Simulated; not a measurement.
# W2N monolayer: optical mode 3 A1g to Ag against strain, fitted and tested on a withheld row

System: W2N monolayer, 1 N and 2 W in the cell. From the study “W2N monolayer under uniaxial strain along the armchair direction, normal to a, with the width clamped”.

Method: DFT PBE, scalar-relativistic, plane waves, PAW; PAW set soft_1. Settings shared by all rows: cutoff 420 eV. The width is clamped, so the contraction across the strain that a free sheet shows is left out. These are harmonic frequencies at zero temperature: anharmonic shifts, linewidths and thermal expansion are left out. Spin-orbit coupling is left out, which can matter for the heavy elements here. The runs are without spin polarisation, although the cell has an odd electron count. The starting cell was built on a prototype and not taken from a measurement. Only the zone centre was solved, so an instability at another wavevector cannot show here.

Optical modes are counted from below at rest and tracked from member to member by their patterns, and modes that stay within 0.3 cm⁻¹ of each other stand once; the cell is clamped and the atoms are relaxed; all runs use 18×18×1 k points and Methfessel-Paxton smearing of 0.2 eV.

Computed values, one withheld:

| strain (%) | optical mode 3 A1g to Ag (cm⁻¹) |
| --- | --- |
| -3 | 158.73 |
| -2 | 155.46 |
| -1 | 151.38 |
| 0 | 147.13 |
| 1 | 142.43 |
| 2 | 138.68 |
| 3 | 137.18 |
| 4 | ? |
| 5 | 140.61 |

Q: What optical mode 3 A1g to Ag should the row at strain = 4 % hold? Fit a suitable law to the other rows.

**Law.** A mode that keeps its pattern shifts smoothly with strain, linearly at first; a cubic holds the slope and its change. In symbols, ω = c0 + c1 x + c2 x² + c3 x³, x in %, with optical mode 3 A1g to Ag in cm⁻¹.

**Fit.** Least squares on 8 rows gives c0 = 146.835, c1 = -4.6162, c2 = 0.11212 and c3 = 0.1125.

| strain (%) | computed | fit | computed − fit |
| --- | --- | --- | --- |
| -3 | 158.73 | 158.655 | 0.075 |
| -2 | 155.46 | 155.616 | -0.156 |
| -1 | 151.38 | 151.451 | -0.071 |
| 0 | 147.13 | 146.835 | 0.295 |
| 1 | 142.43 | 142.443 | -0.013 |
| 2 | 138.68 | 138.951 | -0.271 |
| 3 | 137.18 | 137.033 | 0.147 |
| 5 | 140.61 | 140.620 | -0.010 |

At zero strain the mode shifts by -4.62 cm⁻¹, or -3.14 %, for each percent of strain.

**Prediction.** At strain = 4 % the law predicts 137.364 cm⁻¹. The computed value is 137.94 cm⁻¹, 0.576 above the prediction (0.4 % of it). The row lies between fitted rows, so this is an interpolation. The miss is 3.5 times the rms residual of the fit, 0.165.

Wall times in the study that this comes from, which may hold more runs than are used here (PBE, W2N, 3 atoms, cutoff 420 eV), all on 4 threads of Arm Neoverse V1, shared host:

| run | k-mesh | runs | wall time |
| --- | --- | --- | --- |
| cell relaxation | 9×9×1 | 1 | 13 s |
| cell relaxation | 18×18×1 | 2 | 16 to 17 s each |
| DFPT phonons | 18×18×1 | 9 | 91 s to 2.5 min each |
| relaxation of atoms | 18×18×1 | 8 | 23 to 37 s each |

[Hosts, paths, dates, database ids (printed as entryN), source tags and the programs' standing remarks are cut or masked in the printed files.]
